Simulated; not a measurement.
## NaF (001) on HfC(001): work function and capacitance

Wanted: Δφ, ε and EOT of NaF (001) on HfC(001).

Main program and level: unnamed code; plane-wave DFT, PBEsol, built-in PAW, in the first sound run; inputs show where later runs differ.

## Step 1: Starting point

The cell holds 8 atoms: 4 Hf and 4 C. Cell: a = 3.274 Å, b = 3.274 Å, c = 24.972 Å, α = 90.0°, β = 90.0°, γ = 90.0°. Vacuum lies along c.

## Step 2: The bare metal

The metal alone, strained to the film's lattice, gives the work function from which the change is counted. The dipole correction removes the false field that a one-sided slab makes across the periodic vacuum, so each face gets a flat vacuum level of its own.

input.yaml

```yaml
crystal:
  lattice:
    - [3.2739044, 0.0, 0.0]
    - [0.0, 3.2739044, 0.0]
    - [0.0, 0.0, 24.9720233095]
  atoms:
    - { symbol: Hf, position: [0.5, 0.5, 0.3604033157] }
    - { symbol: C, position: [0.0, 0.0, 0.3604033157] }
    - { symbol: Hf, position: [0.0, 0.0, 0.4534677719] }
    - { symbol: C, position: [0.5, 0.5, 0.4534677719] }
    - { symbol: Hf, position: [0.5, 0.5, 0.5465322281] }
    - { symbol: C, position: [0.0, 0.0, 0.5465322281] }
    - { symbol: Hf, position: [0.0, 0.0, 0.6395966843] }
    - { symbol: C, position: [0.5, 0.5, 0.6395966843] }
kpoints:
  mp_grid: { grid: [10, 10, 1] }
hamiltonian:
  xc: pbesol
scf:
  occupations: { method: fermi_dirac, width: 0.1 }
  convergence: { dr2_threshold: 1.0e-09 }
efield:
  axis: 3
  dipole_correction: true
  ramp_position: 0.97
  ramp_width: 0.06
relax:
  f_tol: 0.005
  max_steps: 90
  constraints: [{ sites: [0, 1, 2, 3] }]
output:
  write_potential: true
  write_density: true
  volumetric_format: npy
```

Launch:

```
$ dft run input.yaml --threads 4 --pin off --max-ram 12288MiB --backend cpu --events-out ev --progress --plain --runs-dir out
```

The runs that follow: film on the metal, relaxed, 10 atoms, units 1; single point, 10 atoms, units 1, field 0.1 V/Å; atoms held, 10 atoms, units 1, field -0.1 V/Å; field on, atoms free, 10 atoms, units 1, field 0.1 V/Å; relaxing in the field, 10 atoms, units 1, field -0.1 V/Å; film on the metal, relaxed, 12 atoms, units 2; single point, 12 atoms, units 2, field 0.1 V/Å; atoms held, 12 atoms, units 2, field -0.1 V/Å; relaxing in the field, 12 atoms, units 2, field 0.1 V/Å; relaxing in the field, 12 atoms, units 2, field -0.1 V/Å; film on the metal, relaxed, 14 atoms, units 3; single point, 14 atoms, units 3, field 0.1 V/Å; single point, 14 atoms, units 3, field -0.1 V/Å; field on, atoms free, 14 atoms, units 3, field 0.1 V/Å; relaxing in the field, 14 atoms, units 3, field -0.1 V/Å; film on the metal, relaxed, 18 atoms, units 5; single point, 18 atoms, units 5, field 0.1 V/Å; single point, 18 atoms, units 5, field -0.1 V/Å; relaxing in the field, 18 atoms, units 5, field 0.1 V/Å; field on, atoms free, 18 atoms, units 5, field -0.1 V/Å; work function against thickness; varying the input; the same run with other settings.

Q: Predict the work function with 5 units.

The thickest film changes the work function by -2.41 eV, to 1.66 eV; no ε of the film was obtained. The change is set by the first layers and then levels off. A fall is what compression of the metal's electron tail, or electrons passing from film to metal, would give.

```
work function of the strained metal : 4.07 eV
work function with 1 unit           : 1.46 eV
work function with 2 units          : 1.71 eV
work function with 3 units          : 1.65 eV
work function with 5 units          : 1.66 eV
```

In some field runs the program warns of electrons in the vacuum, so the response of those films is left out. Film thickness counts from the metal's top layer to the film's top atom, and the fit includes the thinnest film, which has no interior. There is no dispersion term, so a weakly bound film may sit too far out, which weakens the change of the work function. The metal is strained by -0.22 % against its tabulated lattice to fit the film, and one registry was run.

Measured cost of this study's runs, whether or not they are used above (cutoff 420 eV), all on 4 threads of Arm Neoverse V2, shared host:

| run | level | formula | atoms | k-mesh | runs | wall time |
| --- | --- | --- | --- | --- | --- | --- |
| relaxation of atoms | PBEsol | HfC | 8 | 10×10×1 | 1 | 52 s |
| relaxation of atoms | PBEsol | NaHf4C4F | 10 | 10×10×1 | 3 | 64 to 72 s each |
| SCF | PBEsol | NaHf4C4F | 10 | 10×10×1 | 2 | 34 to 37 s each |
| relaxation of atoms and DOS | PBEsol | NaHf2C2F | 12 | 10×10×1 | 1 | 1.7 min |
| SCF | PBEsol | NaHf2C2F | 12 | 10×10×1 | 2 | 42 to 46 s each |
| relaxation of atoms | PBEsol | NaHf2C2F | 12 | 10×10×1 | 2 | 95 to 100 s each |
| relaxation of atoms | PBEsol | Na3Hf4C4F3 | 14 | 10×10×1 | 3 | 1.8 to 2.3 min each |
| SCF | PBEsol | Na3Hf4C4F3 | 14 | 10×10×1 | 2 | 52 to 59 s each |
| relaxation of atoms | PBEsol | Na5Hf4C4F5 | 18 | 10×10×1 | 3 | 2.7 to 4.2 min each |
| SCF | PBEsol | Na5Hf4C4F5 | 18 | 10×10×1 | 2 | 76 to 95 s each |
| SCF (altered settings) | PBEsol | NaHf4C4F | 10 | 5×5×1 | 1 | 11 s |
| SCF (altered settings) | PBEsol+D4 | NaHf4C4F | 10 | 10×10×1 | 1 | 36 s |

[Logs are printed without paths, hosts, clocks, repeated set-up lines and the standing remarks that a program may print on its own settings, such as how far it seeks lower states.]

[Hosts, paths, dates, database ids (printed as entryN), source tags and the programs' standing remarks are cut or masked in the printed files.]

[Maps of the electrostatic potential energy from the program leave out the sawtooth potential of an applied field or a dipole correction, so their vacuum need not be flat; planar profiles and work functions include it.]
